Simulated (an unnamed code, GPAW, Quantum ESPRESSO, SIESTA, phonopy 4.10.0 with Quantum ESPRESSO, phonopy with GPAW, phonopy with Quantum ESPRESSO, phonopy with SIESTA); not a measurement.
**SbP (Pm-3m): frozen phonons in the unit cell**

Aim: the zone-centre modes of SbP (Pm-3m) from the forces on displaced atoms, in more than one program.

Method: DFT LDA, scalar-relativistic, plane waves, PseudoDojo norm-conserving pseudopotentials (first level), in Quantum ESPRESSO 7.5.

The structure was built from a prototype and need not be the compound's stable phase.

**1. Set-up**

It takes space group Pm-3m (No. 221, cubic). The conventional cell has a = 3.302 Å, b = 3.302 Å, c = 3.302 Å, α = 90.00°, β = 90.00°, γ = 90.00°. Sb has 8 P at 2.86 Å nearest. Nearest to P lie 8 Sb at 2.86 Å. Farther neighbours are not listed.

As a file:

```cif
data_structure
_symmetry_space_group_name_H-M 'Pm-3m'
_symmetry_Int_Tables_number 221
_cell_length_a 3.3024
_cell_length_b 3.3024
_cell_length_c 3.3024
_cell_angle_alpha 90.000
_cell_angle_beta 90.000
_cell_angle_gamma 90.000
_cell_volume 36.02
loop_
_atom_site_label
_atom_site_type_symbol
_atom_site_symmetry_multiplicity
_atom_site_Wyckoff_symbol
_atom_site_fract_x
_atom_site_fract_y
_atom_site_fract_z
_atom_site_occupancy
Sb1 Sb 1 a 0.00000 0.00000 0.00000 1
P1 P 1 b 0.50000 0.50000 0.50000 1
```

**2. A probe with smearing**

A cheap run with smearing and empty bands tells whether the crystal has a gap, which sets the smearing width and the k meshes later on.

This step: DFT LDA, scalar-relativistic, plane waves, PAW; PAW set soft_1 (unnamed code).

Input file input.yaml:

```yaml
crystal:
  lattice:
    - [3.30244, 0.0, 0.0]
    - [0.0, 3.30244, 0.0]
    - [0.0, 0.0, 3.30244]
  atoms:
    - { symbol: Sb, position: [0.0, 0.0, 0.0] }
    - { symbol: P, position: [0.5, 0.5, 0.5] }
kpoints:
  mp_grid: { grid: [6, 6, 6] }
hamiltonian:
  xc: lda
  pseudopotentials: { kind: paw, paw: { folder: soft_1 }, xc_functional: pbe }
scf:
  occupations: { method: gaussian, width: 0.1 }
output:
  forces: true
  stress: true
  eigenvalues: true
```

Launch:

```bash
> dft run input.yaml --threads 4 --pin off --max-ram 9216MiB --backend cpu --events-out ev --progress --plain --runs-dir out
```

Numbers of over 12 decimals in the logs are rounded to 6 here.

What it wrote:

```text
Engine: dft, aarch64-unknown-linux-gnu
Pseudopotentials: kind: paw
Pseudopotential: Sb, paw, valence charge 15, recommended cutoff 420 eV (normal), soft_1/Sb.paw
Pseudopotential: P, paw, valence charge 5, recommended cutoff 420 eV (normal), soft_1/P.paw
Functional definition: SPW92
  exchange = slater_x
  correlation = pw_c
Crystal: 2 atoms, lattice volume = 36.017 Å³
Basis set: ecut = 420 eV, 739 PW (Γ)
Bands: 14, of which v1, the nominal top of the filled ones, is band 10 counted from 1 (9 counted from 0)
Symmetry: 48 space group operations
Space group: Pm-3m (ITA 221), of the structure as read, at distance tolerance 3.3e-5 Å
k-points: 20 of 216
Non-local potential: Sb, projectors of the file, l = 0: 2, l = 1: 2, l = 2: 2, l = 3: 1
Non-local potential: P, projectors of the file, l = 0: 2, l = 1: 2, l = 2: 1
PAW form: soft (Blöchl's): semilocal exchange-correlation on the pseudo side does not see the compensation charge
[...]
E_ewald      = -1808.686684
  E_core_change = 0.676162  (= ΣΔE_core)
  E_smearing   = -0.012639  (= −TS)
  E_closure    = -0.000000  (closes the sum)
  Σ components = -7060.886551   (vs F -7060.886551, Δ=0.00e0)
--- Forces (eV/Å), atoms counted from 1 ---
  atom   1  Sb    -0.00000000    -0.00000000    -0.00000000
  atom   2  P      0.00000000    -0.00000000    -0.00000000
  max |Σ_I F_I| component: 5.26e-31 eV/Å
--- Stress (GPa, compression-positive) ---
        9.000654       0.000000       0.000000
        0.000000       9.000654       0.000000
        0.000000       0.000000       9.000654
  P = ⅓ Tr σ = 9.0007 GPa (90.007 kbar)
--- Band table (eV; the first three rows and the last of 20) ---
  k-point 0: bands = [... 6 lower, 8.9987, 11.0792, 11.0792, 11.0792, 16.4039, 16.4039, 20.9067, 20.9067]
  k-point 1: bands = [... 6 lower, 7.0961, 11.4532, 11.4532, 11.6192, 16.7156, 18.2521, 19.4953, 19.4953]
  k-point 2: bands = [... 6 lower, 4.1899, 12.5261, 12.5261, 12.6705, 16.6582, 16.9948, 16.9948, 17.6130]
  k-point 19: bands = [... 6 lower, 6.8410, 9.8403, 9.8403, 9.8403, 9.9816, 9.9816, 9.9816, 30.7297]
[key lines of the parts left out:]
SCF converged after 6 iterations
Free energy (F): -7060.886551 eV
Fermi energy:    13.583787 eV
```

The job ended after 0.44 s (4 threads of Arm Neoverse V1, shared host; peak memory 0.23 GiB).

Worked out from the results:

| Item | Value |
| --- | --- |
| pressure | 9.001 GPa |
| volume per atom | 18.01 Å³ |
| gap on the k-mesh | 0 eV |

No gap opens on this mesh, so smearing is kept; the start stands at 9.0 GPa.

**3. Relaxing the cell, Quantum ESPRESSO LDA**

A level has its own equilibrium cell, which is sought here; levels that aren't relaxed below take the first one's cell. Plane waves with PseudoDojo NC potentials: the basis doesn't move with the atoms and converges with the cutoff.

This step: DFT LDA, scalar-relativistic, plane waves, PseudoDojo norm-conserving pseudopotentials (Quantum ESPRESSO 7.5).

Input file relax.py:

```python
import os
import numpy as np
from ase.io import read, write
from ase.calculators.espresso import Espresso, EspressoProfile
from ase.constraints import FixSymmetry
from ase.optimize import BFGS
from ase.filters import FrechetCellFilter

def calculator(label):
    return Espresso(profile=EspressoProfile(command='mpirun -n 4 pw.x -nk 4', pseudo_dir=os.path.abspath('pseudo')), directory=label,
                    pseudopotentials={'Sb': 'Sb.upf', 'P': 'P.upf'}, kpts=(12, 12, 12),
                    input_data=dict(ecutwfc=88.0, ecutrho=352.0, occupations='smearing', smearing='fd', degauss=0.00735, conv_thr=1e-10,
                                    mixing_beta=0.7, electron_maxstep=200, tprnfor=True, tstress=True, disk_io='none'))

atoms = read('POSCAR')
atoms.set_constraint(FixSymmetry(atoms, symprec=1e-3))
atoms.calc = calculator('relax')
opt = BFGS(FrechetCellFilter(atoms), trajectory='relax.traj')
if not opt.run(fmax=0.002, steps=80):
    raise RuntimeError('relaxation not converged')
print('cell', atoms.cell.cellpar().round(4), 'volume per atom', round(atoms.get_volume() / len(atoms), 4))
```

Input file POSCAR:

```
Sb P 
 1.0000000000000000
     3.3024399999999998    0.0000000000000000    0.0000000000000000
     0.0000000000000000    3.3024399999999998    0.0000000000000000
     0.0000000000000000    0.0000000000000000    3.3024399999999998
 Sb  P  
   1   1
Direct
  0.0000000000000000  0.0000000000000000  0.0000000000000000
  0.5000000000000000  0.5000000000000000  0.5000000000000000
```

Launch:

```bash
> python relax.py
```

What it wrote:

```text
[clock times left out]
Step          Energy          fmax
BFGS:    0    -2657.510214        0.980630
BFGS:    1    -2657.545728        0.710582
BFGS:    2    -2657.587542        0.058551
BFGS:    3    -2657.587857        0.003999
BFGS:    4    -2657.587858        0.000018
cell [ 3.3935  3.3935  3.3935 90.     90.     90.    ] volume per atom 19.5402
```

Relaxation path:

| step | energy less that of the first step (eV) | volume (Å³) |
| --- | --- | --- |
| 1 | 0.0000 | 36.02 |
| 2 | -0.0355 | 36.78 |
| 3 | -0.0773 | 38.87 |
| 4 | -0.0776 | 39.07 |
| 5 | -0.0776 | 39.08 |

| conventional cell, symmetrised | before | after | change |
| --- | --- | --- | --- |
| a (Å) | 3.302 | 3.394 | +2.8 % |
| b (Å) | 3.302 | 3.394 | +2.8 % |
| c (Å) | 3.302 | 3.394 | +2.8 % |
| volume (Å³/atom) | 18.01 | 19.54 | +8.5 % |

Final coordinates:

```
Sb P
1.0
     3.39354    0.00000    0.00000
     0.00000    3.39354    0.00000
     0.00000    0.00000    3.39354
Sb P
1 1
Direct
  0.00000 0.00000 0.00000
  0.50000 0.50000 0.50000
```

Worked out from the results:

```yaml
volume_per_atom: 19.54 Å³
```

The cutoff is raised for this step, since the stress converges more slowly than the forces and a low one would shrink the cell.

**4. Forces on displaced atoms, Quantum ESPRESSO LDA (own cell)**

At the zone centre all cells move alike, so single atoms of the unit cell are moved, by 0.01 Å along the few directions that symmetry leaves unlike.

Input file forces.py:

```python
import os
import numpy as np
from ase.io import read, write
from ase.calculators.espresso import Espresso, EspressoProfile
from glob import glob

def calculator(label):
    return Espresso(profile=EspressoProfile(command='mpirun -n 4 pw.x -nk 4', pseudo_dir=os.path.abspath('pseudo')), directory=label,
                    pseudopotentials={'Sb': 'Sb.upf', 'P': 'P.upf'}, kpts=(12, 12, 12),
                    input_data=dict(ecutwfc=72.0, ecutrho=288.0, occupations='smearing', smearing='fd', degauss=0.00735, conv_thr=1e-10,
                                    mixing_beta=0.7, electron_maxstep=200, tprnfor=True, tstress=False, disk_io='none'))

forces = []
for name in sorted(glob('POSCAR-*')):
    atoms = read(name, format='vasp')
    atoms.calc = calculator(name.replace('POSCAR', 'disp'))
    forces.append(atoms.get_forces())
    print(name, 'energy', round(atoms.get_potential_energy(), 6), 'eV  largest force', round(float(abs(forces[-1]).max()), 5), 'eV/A', flush=True)
np.save('forces.npy', np.array(forces))
```

Input file POSCAR:

```
Sb P 
 1.0000000000000000
     3.3935399000000008    0.0000000000000000    0.0000000000000000
     0.0000000000000000    3.3935399000000008    0.0000000000000000
     0.0000000000000000    0.0000000000000000    3.3935399000000008
 Sb  P  
   1   1
Direct
  0.0000000000000000  0.0000000000000000  0.0000000000000000
  0.5000000000000000  0.5000000000000000  0.5000000000000000
```

Input file displace.py:

```python
import phonopy
from phonopy.interface.calculator import read_crystal_structure, write_supercells_with_displacements

cell, info = read_crystal_structure('POSCAR', interface_mode='vasp')
ph = phonopy.Phonopy(cell, supercell_matrix=[1, 1, 1], primitive_matrix='P')
ph.generate_displacements(distance=0.01)
write_supercells_with_displacements('vasp', ph.supercell, ph.supercells_with_displacements)
ph.save('phonopy_disp.yaml')
print(len(ph.supercells_with_displacements), 'displaced supercells of', len(ph.supercell), 'atoms')
```

Launch:

```bash
> python displace.py
> python forces.py
```

What it wrote:

```text
POSCAR-001 energy -2657.570289 eV  largest force 0.0036 eV/A
POSCAR-002 energy -2657.570289 eV  largest force 0.00358 eV/A
```

The largest force component is 0.0036 eV/Å; forces this small want a tight SCF.

**5. Force constants by phonopy, Quantum ESPRESSO LDA (own cell)**

Forces over shifts give the constants, symmetry fills in the rest, and the drift of the forces is removed so that the acoustic modes vanish at Γ.

Input file phonons.py:

```python
import numpy as np
import phonopy

ph = phonopy.load('phonopy_disp.yaml', produce_fc=False, is_nac=False)
f = np.load('forces.npy')
ph.forces = f - f.mean(axis=1, keepdims=True)
ph.produce_force_constants()
ph.symmetrize_force_constants()
ph.run_qpoints([[0, 0, 0]])
print('THz', np.round(ph.qpoints.frequencies[0], 3))
ph.set_irreps([0, 0, 0], degeneracy_tolerance=0.05)
ph.show_irreps()
```

Launch:

```bash
> python phonons.py
```

What it wrote:

```text
THz [-1.886 -1.886 -1.886 -0.    -0.    -0.   ]

-------------------------------
  Irreducible representations
-------------------------------
q-point: [0. 0. 0.]
Point group: m-3m
Point group at q-point: m-3m

Original rotation matrices:

     1         2         3         4         5         6
 --------  --------  --------  --------  --------  --------
  1  0  0  -1  0  0   0 -1  0   0  1  0  -1  0  0   1  0  0
  0  1  0   0 -1  0   1  0  0  -1  0  0   0 -1  0   0  1  0
  0  0  1   0  0 -1   0  0  1   0  0 -1   0  0  1   0  0 -1

     7         8         9        10        11        12
 --------  --------  --------  --------  --------  --------
  0  1  0   0 -1  0   1  0  0  -1  0  0   0 -1  0   0  1  0
 -1  0  0   1  0  0   0 -1  0   0  1  0  -1  0  0   1  0  0
  0  0  1   0  0 -1   0  0 -1   0  0  1   0  0 -1   0  0  1

    13        14        15        16        17        18
 --------  --------  --------  --------  --------  --------
 -1  0  0   1  0  0   0  1  0   0 -1  0   0  0  1   0  0 -1
  0  1  0   0 -1  0   1  0  0  -1  0  0   1  0  0  -1  0  0
  0  0 -1   0  0  1   0  0 -1   0  0  1   0  1  0   0 -1  0

    19        20        21        22        23        24
 --------  --------  --------  --------  --------  --------
  0  0  1   0  0 -1   0  0  1   0  0 -1   0  0  1   0  0 -1
  0 -1  0   0  1  0  -1  0  0   1  0  0   0  1  0   0 -1  0
  1  0  0  -1  0  0   0 -1  0   0  1  0  -1  0  0   1  0  0

    25        26        27        28        29        30
 --------  --------  --------  --------  --------  --------
  0  0 -1   0  0  1   0  0 -1   0  0  1   0  0 -1   0  0  1
  1  0  0  -1  0  0   0 -1  0   0  1  0  -1  0  0   1  0  0
  0 -1  0   0  1  0  -1  0  0   1  0  0   0  1  0   0 -1  0

    31        32        33        34        35        36
 --------  --------  --------  --------  --------  --------
  0  0 -1   0  0  1   0  1  0   0 -1  0   1  0  0  -1  0  0
[...]
37        38        39        40        41        42
 --------  --------  --------  --------  --------  --------
[...]
43        44        45        46        47        48
 --------  --------  --------  --------  --------  --------
[...]
Transformation matrix:

 1.000  0.000  0.000
 0.000  1.000  0.000
 0.000  0.000  1.000

Rotation matrices after transformation matrix:

     E         i        C4        S4       C4^2       sgh
 --------  --------  --------  --------  --------  --------
[...]
C4        S4       C4^2       sgh       C2        sgd
 --------  --------  --------  --------  --------  --------
[...]
C4^2       sgh       C2        sgd       C3        S6
 --------  --------  --------  --------  --------  --------
[...]
C2        sgd       C3        S6        C4        S4
 --------  --------  --------  --------  --------  --------
[...]
C3        S6        C2        sgd       C3        S6
 --------  --------  --------  --------  --------  --------
[...]
C4        S4        C3        S6        C4        S4
 --------  --------  --------  --------  --------  --------
[...]
0  1  0   0 -1  0   0  0  1   0  0 -1   0  0  1   0  0 -1
  1  0  0  -1  0  0   1  0  0  -1  0  0   0 -1  0   0  1  0

    C3        S6        C2        sgd       C3        S6
 --------  --------  --------  --------  --------  --------
  0 -1  0   0  1  0  -1  0  0   1  0  0   0 -1  0   0  1  0
  0  0  1   0  0 -1   0  0  1   0  0 -1   0  0 -1   0  0  1
 -1  0  0   1  0  0   0  1  0   0 -1  0   1  0  0  -1  0  0

    C2        sgd       C3        S6        C4        S4
 --------  --------  --------  --------  --------  --------
 -1  0  0   1  0  0   0  1  0   0 -1  0   1  0  0  -1  0  0
  0  0 -1   0  0  1   0  0 -1   0  0  1   0  0 -1   0  0  1
  0 -1  0   0  1  0  -1  0  0   1  0  0   0  1  0   0 -1  0

Character table:

  1 (  -1.886): T1u
    ( 3,   0.0) ( 3, 180.0) ( 1,   0.0) ( 1, 180.0) ( 1, 180.0) ( 1,   0.0)
    ( 1,   0.0) ( 1, 180.0) ( 1, 180.0) ( 1,   0.0) ( 1, 180.0) ( 1,   0.0)
    ( 1, 180.0) ( 1,   0.0) ( 1, 180.0) ( 1,   0.0) ( 0,   0.0) ( 0,   0.0)
    ( 1, 180.0) ( 1,   0.0) ( 0,   0.0) ( 0,   0.0) ( 1,   0.0) ( 1, 180.0)
    ( 0,   0.0) ( 0,   0.0) ( 1, 180.0) ( 1,   0.0) ( 0,   0.0) ( 0,   0.0)
    ( 1,   0.0) ( 1, 180.0) ( 0,   0.0) ( 0,   0.0) ( 1,   0.0) ( 1, 180.0)
    ( 0,   0.0) ( 0,   0.0) ( 1, 180.0) ( 1,   0.0) ( 0,   0.0) ( 0,   0.0)
    ( 1, 180.0) ( 1,   0.0) ( 0,   0.0) ( 0,   0.0) ( 1,   0.0) ( 1, 180.0)

  4 (  -0.000): T1u
    ( 3,   0.0) ( 3, 180.0) ( 1,   0.0) ( 1, 180.0) ( 1, 180.0) ( 1,   0.0)
    ( 1,   0.0) ( 1, 180.0) ( 1, 180.0) ( 1,   0.0) ( 1, 180.0) ( 1,   0.0)
    ( 1, 180.0) ( 1,   0.0) ( 1, 180.0) ( 1,   0.0) ( 0,   0.0) ( 0,   0.0)
    ( 1, 180.0) ( 1,   0.0) ( 0,   0.0) ( 0,   0.0) ( 1,   0.0) ( 1, 180.0)
    ( 0,   0.0) ( 0,   0.0) ( 1, 180.0) ( 1,   0.0) ( 0,   0.0) ( 0,   0.0)
    ( 1,   0.0) ( 1, 180.0) ( 0,   0.0) ( 0,   0.0) ( 1,   0.0) ( 1, 180.0)
    ( 0,   0.0) ( 0,   0.0) ( 1, 180.0) ( 1,   0.0) ( 0,   0.0) ( 0,   0.0)
    ( 1, 180.0) ( 1,   0.0) ( 0,   0.0) ( 0,   0.0) ( 1,   0.0) ( 1, 180.0)
```

Numbers from this step:

- highest optical zone-centre mode (no LO-TO term): -62.91 cm⁻¹
- lowest optical zone-centre mode: -62.91 cm⁻¹

No LO-TO term; unit eigenvectors of the mass-weighted matrix. The modes at Γ (shares of kinetic energy by element, %) (negative means imaginary):

| mode | frequency (cm⁻¹) | symmetry | Sb % | P % |
| --- | --- | --- | --- | --- |
| 1 | -62.9 | T1u | 20 | 80 |
| 2 | -62.9 | T1u | 20 | 80 |
| 3 | -62.9 | T1u | 20 | 80 |
| 4 | 0.0 | T1u | 80 | 20 |
| 5 | 0.0 | T1u | 80 | 20 |
| 6 | 0.0 | T1u | 80 | 20 |

Displacements in mode 2 (-62.9 cm⁻¹), the largest set to 1:
```
Sb1  0.00  0.00 -0.25
P2   0.00  0.00  1.00
```

The lowest optical mode at Γ is imaginary, 63i cm⁻¹.

**6. Relaxing the cell, SIESTA LDA DZP**

A level has its own equilibrium cell, which is sought here; levels that aren't relaxed below take the first one's cell. Strictly confined atomic orbitals (DZP) keep the basis small; forces then carry an error of the basis and a ripple from the real-space grid.

This step: DFT LDA, numerical atomic orbitals (DZP), PseudoDojo norm-conserving pseudopotentials converted to PSML (SIESTA 5.4.2).

Input file relax.py:

```python
import os
import numpy as np
from ase.io import read, write
from ase.units import Rydberg
from ase.calculators.siesta import Siesta
from ase.calculators.siesta.parameters import Species
from ase.constraints import FixSymmetry
from ase.optimize import BFGS
from ase.filters import FrechetCellFilter

def calculator(label):
    return Siesta(label='siesta', directory=label, command='mpirun -n 4 siesta < PREFIX.fdf > PREFIX.out', xc='PW92', basis_set='DZP',
                  energy_shift=0.002 * Rydberg, mesh_cutoff=800 * Rydberg, spin='non-polarized', pseudo_path=os.path.abspath('pseudo'), symlink_pseudos=True,
                  species=[Species(symbol=e, basis_set='DZP', pseudopotential=e + '.psml') for e in ['Sb', 'P']],
                  fdf_arguments={'kgrid.MonkhorstPack': ['12 0 0 0.0', '0 12 0 0.0', '0 0 12 0.0'], 'SCF.DM.Tolerance': 1e-6, 'MaxSCFIterations': 200, 'SCF.MustConverge': True,
                                 'ElectronicTemperature': '0.1 eV', 'SCF.Mixer.Weight': 0.2, 'SCF.Mixer.History': 8, 'Diag.ParallelOverK': True,
                                 'Grid.CellSampling': ['0.5 0.5 0.0', '0.5 0.0 0.5', '0.0 0.5 0.5']})

atoms = read('POSCAR')
atoms.set_constraint(FixSymmetry(atoms, symprec=1e-3))
atoms.calc = calculator('relax')
opt = BFGS(FrechetCellFilter(atoms), trajectory='relax.traj')
if not opt.run(fmax=0.002, steps=80):
    raise RuntimeError('relaxation not converged')
print('cell', atoms.cell.cellpar().round(4), 'volume per atom', round(atoms.get_volume() / len(atoms), 4))
```

POSCAR is that of step 4.

Launch:

```bash
> python relax.py
```

What it wrote:

```text
[clock times left out]
Step          Energy          fmax
BFGS:    0    -2657.015478        0.336307
BFGS:    1    -2657.019752        0.257869
BFGS:    2    -2657.025858        0.002343
BFGS:    3    -2657.025857        0.000068
cell [ 3.4289  3.4289  3.4289 90.     90.     90.    ] volume per atom 20.1578
```

Step by step:

| step | energy less that of the first step (eV) | volume (Å³) |
| --- | --- | --- |
| 1 | 0.0000 | 39.08 |
| 2 | -0.0043 | 39.36 |
| 3 | -0.0104 | 40.31 |
| 4 | -0.0104 | 40.32 |

| conventional cell, symmetrised | before | after | change |
| --- | --- | --- | --- |
| a (Å) | 3.394 | 3.429 | +1.0 % |
| b (Å) | 3.394 | 3.429 | +1.0 % |
| c (Å) | 3.394 | 3.429 | +1.0 % |
| volume (Å³/atom) | 19.54 | 20.16 | +3.2 % |

Final coordinates:

```cif
data_structure
_symmetry_space_group_name_H-M 'P 1'
_symmetry_Int_Tables_number 1
_cell_length_a 3.4289
_cell_length_b 3.4289
_cell_length_c 3.4289
_cell_angle_alpha 90.000
_cell_angle_beta 90.000
_cell_angle_gamma 90.000
_cell_volume 40.32
loop_
_atom_site_label
_atom_site_type_symbol
_atom_site_fract_x
_atom_site_fract_y
_atom_site_fract_z
_atom_site_occupancy
Sb1 Sb 0.00000 0.00000 0.00000 1
P2 P 0.50000 0.50000 0.50000 1
```

Worked out from the results:

- volume per atom: 20.16 Å³

Its volume is 3.2 % above that of the first level.

[end of part 1 of 2]

[Host names and launcher messages were left out of these logs when they were recorded.]

[Logs are printed without paths, hosts, clocks, repeated set-up lines and the standing remarks that a program may print on its own settings, such as how far it seeks lower states.]

[Hosts, paths, dates, database ids (printed as entryN), source tags and the programs' standing remarks are cut or masked in the printed files.]
